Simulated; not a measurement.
# The honeycomb SiC monolayer between two gates

Wanted: Fermi level and gate voltage of the honeycomb SiC monolayer as it is charged.

Method: plane-wave DFT, PBE-D3(BJ), built-in PAW, in the first sound run; inputs show where later runs differ.

**1. The starting structure**

The cell holds 2 atoms: 1 C and 1 Si. Its edges and angles: a = 3.100 Å, b = 3.100 Å, c = 31.000 Å, α = 90.0°, β = 90.0°, γ = 120.0°. Vacuum lies along c.

Structure file:

```cif
data_structure
_symmetry_space_group_name_H-M 'P 1'
_symmetry_Int_Tables_number 1
_cell_length_a 3.1000
_cell_length_b 3.1000
_cell_length_c 31.0000
_cell_angle_alpha 90.000
_cell_angle_beta 90.000
_cell_angle_gamma 120.000
_cell_volume 258.00
loop_
_atom_site_label
_atom_site_type_symbol
_atom_site_fract_x
_atom_site_fract_y
_atom_site_fract_z
_atom_site_occupancy
C1 C 0.66667 0.33333 0.50000 1
Si2 Si 0.33333 0.66667 0.50000 1
```

**2. Relaxing the slab**

The starting cell is a guess, so the in-plane lattice and the atoms are relaxed first, with the slab cut off from its images along the normal.

The input, input.yaml:

```yaml
crystal:
  lattice:
    - [3.1, 0.0, 0.0]
    - [-1.55, 2.6846787517, 0.0]
    - [0.0, 0.0, 31.0]
  atoms:
    - { symbol: C, position: [0.6666666667, 0.3333333333, 0.5] }
    - { symbol: Si, position: [0.3333333333, 0.6666666667, 0.5] }
  periodic: [true, true, false]
kpoints:
  mp_grid: { grid: [12, 12, 1] }
hamiltonian:
  xc: pbe
  dispersion: d3bj
scf:
  occupations: { method: fermi_dirac, width: 0.05 }
  convergence: { dr2_threshold: 1.0e-09 }
relax:
  f_tol: 0.004
  max_steps: 90
  cell: {}
output:
  write_potential: true
  write_density: true
  volumetric_format: npy
```

The run is started by

```
dft run input.yaml --threads 4 --pin off --max-ram 8192MiB --backend cpu --events-out ev --progress --plain --runs-dir out
```

Numbers of over 12 decimals in the logs are rounded to 6 here.

Output:

```text
Warning: relax.cell: scf.convergence.dr2_threshold = 1e-9 eV is looser than the 2e-10 eV advised for a relaxation that steers and ends on the stress (1e-10 eV for each atom of the cell: 2). What an SCF threshold leaves in a stress goes as its square root, and in the free energy as the threshold itself, and one threshold admits the most on a small cell: [figures from the program's tests cut] Set scf.convergence.dr2_threshold to 2e-10 eV or tighter. The threshold is an SCF's pass mark: one that does not reach it within its budget of iterations ends unconverged, or closes short of it on a stop that the run arms, and scf.convergence.dr2_threshold's page says what that costs each kind of run
Engine: dft, aarch64-unknown-linux-gnu
Pseudopotentials: kind: paw
Pseudopotential: C, paw, valence charge 4, recommended cutoff 420 eV (normal), C.paw
Pseudopotential: Si, paw, valence charge 4, recommended cutoff 420 eV (normal), Si.paw
Functional definition: PBE
  parameter kappa = 0.804
  parameter beta = 0.066725
  exchange = pbe_x(kappa = kappa, mu = beta*pi^2/3)
  correlation = pbe_c(beta = beta)
Crystal: 2 atoms, lattice volume = 257.998 Å³
Basis set: ecut = 420 eV, 4999 PW (Γ), exchange–correlation on 48×48×432 points (8 copies of the dense FFT grid, shifted against one another)
Bands: 8, of which v1, the nominal top of the filled ones, is band 4 counted from 1 (3 counted from 0)
Symmetry: 12 space group operations
Space group: P-6m2 (ITA 187), of the structure as read, at distance tolerance 6.4e-5 Å
k-points: 19 of 144 (time reversal used)
Non-local potential: C, projectors of the file, l = 0: 2, l = 1: 2, l = 2: 1
Non-local potential: Si, projectors of the file, l = 0: 2, l = 1: 2, l = 2: 2
PAW form: soft (Blöchl's): semilocal exchange-correlation on the pseudo side does not see the compensation charge
PAW one-centre angular grid: C, 110 points (default); XC on 64 Gauss nodes
PAW one-centre angular grid: Si, 110 points (default); XC on 64 Gauss nodes
Initial density: superposition of atomic densities (neutral atoms: chi_scale 0, normalization atom), corrected by the library's trained network
Initial wavefunctions: pseudopotential atomic-orbital guess
Functional: x = pbe(κ = 0.804, μ = 0.219515), c = pbe(β = 0.066725)
SCF iter   1: F=—  HF=-886.394463 eV  |F-HF|=—  |Δ(HF+E_count)|=         —  Δρ=9.68e-4  dr2=2.40e-3  ethr=1.77e-3  ⟨swp⟩=9.9  Hψ=1910  notcnv=0
preconditioner: auto → none  [insulator: Δε(μ)=2.531 eV  Ē_g=11.337 eV  σ=0.050 eV  W_gap=1.00  n_scr=14 (ndim 8)  ℏωp=6.5 eV  f_vac=0.833  D(μ)=0.00/eV (n_scr^D=0)  ε∞_Penn≈1.3]
SCF iter   2: F=—  HF=-886.395308 eV  |F-HF|=—  |Δ(HF+E_count)|=   8.46e-4  Δρ=4.47e-4  dr2=5.79e-4  ethr=3.00e-5  ⟨swp⟩=3.2  Hψ=503  notcnv=0
SCF iter   3: F=—  HF=-886.395815 eV  |F-HF|=—  |Δ(HF+E_count)|=   5.06e-4  Δρ=3.23e-4  dr2=3.10e-4  ethr=7.24e-6  ⟨swp⟩=2.4  Hψ=305  notcnv=0
SCF iter   4: F=—  HF=-886.395792 eV  |F-HF|=—  |Δ(HF+E_count)|=   2.30e-5  Δρ=6.49e-5  dr2=7.90e-6  ethr=3.87e-6  ⟨swp⟩=3.4  Hψ=333  notcnv=0
SCF iter   5: F=—  HF=-886.395839 eV  |F-HF|=—  |Δ(HF+E_count)|=   4.71e-5  Δρ=1.63e-5  dr2=5.44e-7  ethr=9.87e-8  ⟨swp⟩=2.5  Hψ=287  notcnv=0
SCF iter   6: F=—  HF=-886.395859 eV  |F-HF|=—  |Δ(HF+E_count)|=   1.99e-5  Δρ=2.22e-6  dr2=1.38e-8  ethr=6.80e-9  ⟨swp⟩=3.1  Hψ=282  notcnv=0
SCF iter   7: F=—  HF=-886.395859 eV  |F-HF|=—  |Δ(HF+E_count)|=   1.49e-8  Δρ=5.38e-7  dr2=1.09e-9  ethr=1.72e-10  ⟨swp⟩=3.0  Hψ=265  notcnv=0
SCF iter   8: F=-886.395859 eV  HF=-886.395859 eV  |F-HF|=1.61e-11  |Δ(HF+E_count)|=   1.02e-9  Δρ=8.92e-8  dr2=3.17e-11  ethr=1.25e-11  ⟨swp⟩=10.1  Hψ=894  notcnv=0
SCF 1 converged in 8 iterations: F = -886.395859 eV  dr2 = 3.17e-11
  greatest PAW one-centre occupation: 0.651 electrons in one spin orbital (limit 2), on the C atom at site 0 (counted from 0), in its partial waves of l = 0
relax step   1: F+E_penalty+E_count = -886.39585887 eV  Δ(F+E_penalty+E_count) = +0.000e0 eV  max|allowed force component| = 3.701e-16 eV/Å  Δτ_max = 0.0000 Å  P = -0.641 N/m  Ω = 257.998 Å³  fix = [c, alpha, beta]  reactions: c -0.000 N/m  (8 SCF iters, accepted)
Crystal: 2 atoms, lattice volume = 257.340 Å³
Basis set: ecut = 420 eV, 4975 PW (Γ), exchange–correlation on 48×48×432 points (8 copies of the dense FFT grid, shifted against one another)
Initial density: handed on by an earlier stage of this run
Initial wavefunctions: those handed on with the density
iter 1 solved again at ethr=4.09e-6 eV; its pass at ethr=3.10e-3 eV (dr2=3.27e-4 eV) is discarded
SCF iter   1: F=—  HF=-886.396655 eV  |F-HF|=—  |Δ(HF+E_count)|=         —  Δρ=2.92e-4  dr2=3.27e-4  ethr=4.09e-6  ⟨swp⟩=1.6  Hψ=1226  notcnv=0
preconditioner: auto → none  [insulator: Δε(μ)=2.557 eV  Ē_g=11.353 eV  σ=0.050 eV  W_gap=1.00  n_scr=14 (ndim 8)  ℏωp=6.5 eV  f_vac=0.832  D(μ)=0.00/eV (n_scr^D=0)  ε∞_Penn≈1.3]
SCF iter   2: F=—  HF=-886.396568 eV  |F-HF|=—  |Δ(HF+E_count)|=   8.68e-5  Δρ=1.32e-4  dr2=4.56e-5  ethr=4.09e-6  ⟨swp⟩=2.1  Hψ=242  notcnv=0
SCF iter   3: F=—  HF=-886.396585 eV  |F-HF|=—  |Δ(HF+E_count)|=   1.63e-5  Δρ=2.95e-5  dr2=1.62e-6  ethr=5.71e-7  ⟨swp⟩=2.8  Hψ=261  notcnv=0
SCF iter   4: F=—  HF=-886.396586 eV  |F-HF|=—  |Δ(HF+E_count)|=   1.32e-6  Δρ=5.95e-6  dr2=4.37e-8  ethr=2.02e-8  ⟨swp⟩=2.8  Hψ=261  notcnv=0
SCF iter   5: F=—  HF=-886.396605 eV  |F-HF|=—  |Δ(HF+E_count)|=   1.92e-5  Δρ=1.30e-6  dr2=5.63e-9  ethr=5.47e-10  ⟨swp⟩=3.1  Hψ=278  notcnv=0
SCF iter   6: F=-886.396605 eV  HF=-886.396605 eV  |F-HF|=5.25e-11  |Δ(HF+E_count)|=   1.21e-9  Δρ=1.88e-7  dr2=9.53e-11  ethr=1.25e-11  ⟨swp⟩=10.8  Hψ=947  notcnv=0
SCF 2 converged in 6 iterations: F = -886.396605 eV  dr2 = 9.53e-11
  greatest PAW one-centre occupation: 0.652 electrons in one spin orbital (limit 2), on the C atom at site 0 (counted from 0), in its partial waves of l = 0
relax step   2: F+E_penalty+E_count = -886.39660522 eV  Δ(F+E_penalty+E_count) = -7.463e-4 eV  max|allowed force component| = 8.512e-16 eV/Å  Δτ_max = 0.0000 Å  P = -0.352 N/m  Ω = 257.340 Å³  energy of the carried Pulay correction = +8.855e-5 eV  fix = [c, alpha, beta]  reactions: c -0.000 N/m  (6 SCF iters, accepted)
Crystal: 2 atoms, lattice volume = 256.542 Å³
iter 1 solved again at ethr=6.06e-6 eV; its pass at ethr=3.10e-3 eV (dr2=4.85e-4 eV) is discarded
SCF iter   1: F=—  HF=-886.397093 eV  |F-HF|=—  |Δ(HF+E_count)|=         —  Δρ=3.56e-4  dr2=4.84e-4  ethr=6.06e-6  ⟨swp⟩=1.6  Hψ=1233  notcnv=0
preconditioner: auto → none  [insulator: Δε(μ)=2.569 eV  Ē_g=11.374 eV  σ=0.050 eV  W_gap=1.00  n_scr=14 (ndim 8)  ℏωp=6.6 eV  f_vac=0.832  D(μ)=0.00/eV (n_scr^D=0)  ε∞_Penn≈1.3]
SCF iter   2: F=—  HF=-886.396963 eV  |F-HF|=—  |Δ(HF+E_count)|=   1.31e-4  Δρ=1.61e-4  dr2=6.67e-5  ethr=6.05e-6  ⟨swp⟩=2.1  Hψ=247  notcnv=0
SCF iter   3: F=—  HF=-886.396974 eV  |F-HF|=—  |Δ(HF+E_count)|=   1.13e-5  Δρ=3.61e-5  dr2=2.45e-6  ethr=8.34e-7  ⟨swp⟩=2.8  Hψ=266  notcnv=0
SCF iter   4: F=—  HF=-886.396973 eV  |F-HF|=—  |Δ(HF+E_count)|=   1.16e-6  Δρ=7.67e-6  dr2=7.57e-8  ethr=3.06e-8  ⟨swp⟩=2.6  Hψ=258  notcnv=0
SCF iter   5: F=—  HF=-886.396993 eV  |F-HF|=—  |Δ(HF+E_count)|=   2.00e-5  Δρ=1.65e-6  dr2=9.12e-9  ethr=9.46e-10  ⟨swp⟩=3.1  Hψ=275  notcnv=0
SCF iter   6: F=-886.396993 eV  HF=-886.396993 eV  |F-HF|=1.01e-10  |Δ(HF+E_count)|=   1.91e-9  Δρ=2.69e-7  dr2=2.05e-10  ethr=1.25e-11  ⟨swp⟩=9.1  Hψ=1066  notcnv=0
SCF 3 converged in 6 iterations: F = -886.396993 eV  dr2 = 2.05e-10
relax step   3: F+E_penalty+E_count = -886.39699269 eV  Δ(F+E_penalty+E_count) = -3.875e-4 eV  max|allowed force component| = 3.793e-16 eV/Å  Δτ_max = 0.0000 Å  P = +0.005 N/m  Ω = 256.542 Å³  energy of the carried Pulay correction = +1.963e-4 eV  fix = [c, alpha, beta]  reactions: c +0.000 N/m  (6 SCF iters, accepted)
Initial wavefunctions: pseudopotential atomic-orbital guess (no wavefunctions were taken with the density)
iter 1 solved again at ethr=1.72e-6 eV; its pass at ethr=3.10e-3 eV (dr2=1.38e-4 eV) is discarded
SCF iter   1: F=—  HF=-886.396749 eV  |F-HF|=—  |Δ(HF+E_count)|=         —  Δρ=7.43e-6  dr2=2.82e-8  ethr=1.72e-6  ⟨swp⟩=4.6  Hψ=2515  notcnv=0
eigensolver tolerance schedule: the retry pair's looser diagonalisation over-reported the residual by 4881.77 of it (diagonalisation noise at an unbounded share of the residual, at the tolerance the schedule requests for it); recorded, not acted on — ethr = c·dr2/N_el stays at c = 1.0e-1
preconditioner: auto → none  [insulator: Δε(μ)=2.555 eV  Ē_g=11.355 eV  σ=0.050 eV  W_gap=1.00  n_scr=14 (ndim 8)  ℏωp=6.6 eV  f_vac=0.832  D(μ)=0.00/eV (n_scr^D=0)  ε∞_Penn≈1.3]
SCF iter   2: F=—  HF=-886.396803 eV  |F-HF|=—  |Δ(HF+E_count)|=   5.45e-5  Δρ=4.05e-6  dr2=1.45e-8  ethr=3.53e-10  ⟨swp⟩=4.8  Hψ=394  notcnv=0
SCF iter   3: F=—  HF=-886.396803 eV  |F-HF|=—  |Δ(HF+E_count)|=   7.20e-9  Δρ=2.39e-6  dr2=1.83e-9  ethr=1.81e-10  ⟨swp⟩=2.7  Hψ=239  notcnv=0
SCF iter   4: F=-886.396803 eV  HF=-886.396803 eV  |F-HF|=9.54e-11  |Δ(HF+E_count)|=   6.83e-9  Δρ=4.09e-7  dr2=1.48e-10  ethr=1.25e-11  ⟨swp⟩=15.1  Hψ=1370  notcnv=0
SCF 4 converged in 4 iterations: F = -886.396803 eV  dr2 = 1.48e-10
relax step   4: F+E_penalty+E_count = -886.39680343 eV  Δ(F+E_penalty+E_count) = +1.893e-4 eV  max|allowed force component| = 3.886e-16 eV/Å  Δτ_max = 0.0000 Å  P = +0.000 N/m  Ω = 256.542 Å³  fix = [c, alpha, beta]  reactions: c +0.000 N/m  stress off target by 3.51e-4 N/m on what of the cell is left free  SCF on the basis re-selected at this cell (its energy is not comparable with the rows above)  (4 SCF iters)
basis re-selected at this cell: Δ(F+E_penalty+E_count) = +1.893e-4 eV, ΔP = -0.005 N/m vs the last step (what re-selecting the basis moved, of the pressure what is left beyond the Pulay correction that the steps carried, after the strain that the cell walked since its last selection, with what the two solves' SCF thresholds leave and, on support functions, any second-order correction that the steps lacked; it is no m [...]
WARN: The input density's exchange-correlation potential varies sharply where the density is thin. Do not read a vacuum level from v_tot or v_xc, or from such a field of the output density. On a cell that repeats whose density bears no net charge and no dipole along the vacuum's axis use v_es (v_loc + v_h of the components); under efield.dipole_correction with no amplitude use v_es + v_field, which holds any external [...]
SCF converged after 4 iterations
Free energy (F): -886.396803 eV
Harris-Foulkes:  -886.396803 eV  (|F-HF|=9.54e-11)
Internal energy: -886.396803 eV  (E = F + TS)
E sigma→0 (E₀):  -886.396803 eV
Fermi energy:    -3.776952 eV
--- Per-component energies (eV) ---
  E_band       = -85.114726
  E_kinetic    = 131.660880
  E_local      = -5120.934466  (includes V_loc(G=0)·N_el)
  E_nonlocal   = 52.755181
  E_hartree    = 2483.524184
  E_xc         = -103.488037
  E_vxc        = -106.498721  (∫ρ·V_xc dr)
  E_paw        = -612.054510  (= ΣΔE_a)
  E_vpaw       = -9.146202  (= ΣTr[D̂ρ^β])
  E_aug_tail   = 0.000015  (compensation charges beyond the density's cutoff)
  E_ewald      = 2282.383966
  E_disp       = -0.244015  (pairwise vdW)
  E_smearing   = -0.000000  (= −TS)
  E_closure    = -0.000000  (closes the sum)
  Σ components = -886.396803   (vs F -886.396803, Δ=0.00e0)
--- Forces (eV/Å), atoms counted from 1 ---
  atom   1  C      0.00000000     0.00000000     0.00000000
  atom   2  Si     0.00000000    -0.00000000    -0.00000000
  max |Σ_I F_I| component: 2.59e-16 eV/Å
--- 2D stress c σ (N/m, compression-positive) ---
        0.000351       0.000000       0.000000
        0.000000       0.000351      -0.000000
        0.000000      -0.000000       0.000000
  P = ½ c Tr σ = 0.0004 N/m
--- Band table (eV; the first three rows and the last of 19) ---
  k-point 0: bands = ["-18.7339", "-8.8029", "-6.3540", "-6.3540", "-1.9576 (-1.9576°)", "-0.3295 (-0.3308°)", "0.1223", "0.3485"]
  k-point 1: bands = ["-18.6193", "-8.6829", "-6.8551", "-6.4900", "-1.7686 (-1.7686°)", "-0.1975 (-0.1985°)", "0.2750", "0.4890"]
  k-point 2: bands = ["-18.2794", "-8.3266", "-8.0579", "-6.8269", "-1.3290 (-1.3290°)", "0.1738 (0.1732°)", "0.6707", "0.8996"]
  k-point 18: bands = ["-15.1782", "-12.2930", "-10.6938", "-5.0282", "-2.4527", "1.8920", "2.2246", "3.8016"]
  ° read free of the cell's end (the report's vacuum.weakly_bound_levels)
--- Relaxed structure (3 steps of the walk, 3 accepted, 1 SCFs on fresh bases) ---
  F+E_penalty+E_count = -886.39680343 eV   max|allowed force component| = 3.886e-16 eV/Å   (the final SCF, on the basis selected at the relaxed cell)
  cell:  # Å, volume = 256.5417 Å³
    - [3.091240, 0, 0]
    - [-1.545620, 2.677093, 0]
    - [0, 0, 31.0]
  atoms:
    - { symbol: C, position: [0.666667, 0.333333, 0.500000] }
    - { symbol: Si, position: [0.333333, 0.666667, 0.500000] }
```

Wall time 4.2 s (4 threads of Arm Neoverse V2, shared host); peak memory 0.48 GiB; 15 s of CPU time.

Relaxation path:

```
step  energy less that of the first step (eV)  largest force component (eV/Å)  volume (Å³)
   1                                   0.0000                          0.0000       258.00
   2                                  -0.0007                          0.0000       257.34
   3                                  -0.0011                          0.0000       256.54
  4*                                  -0.0009                          0.0000       256.54
```

Relaxation steps marked * repeat the geometry before them on a plane-wave basis chosen anew for their cell, so energy and pressure can jump there.

The run keeps the 12 symmetry operations that it works with, so distortions that break them were not tested.

```
cell as run  before  after  change
      a (Å)   3.100  3.091  -0.3 %
      b (Å)   3.100  3.091  -0.3 %
```

The relaxed structure:

```
C Si
1.0
     3.09124    0.00000    0.00000
    -1.54562    2.67709    0.00000
     0.00000    0.00000   31.00000
C Si
1 1
Direct
  0.66667 0.33333 0.50000
  0.33333 0.66667 0.50000
```

Numbers from this step:

```yaml
gap_on_the_k_mesh: 2.555 eV
```

The lattice constant a goes from 3.100 to 3.091 Å.

(Part 1 of 4 ends here.)

[Logs are printed without paths, hosts, clocks, repeated set-up lines and the standing remarks that a program may print on its own settings, such as how far it seeks lower states.]

[Hosts, paths, dates, database ids (printed as entryN), source tags and the programs' standing remarks are cut or masked in the printed files.]

[Maps of the electrostatic potential energy from the program leave out the sawtooth potential of an applied field or a dipole correction, so their vacuum need not be flat; planar profiles and work functions include it.]
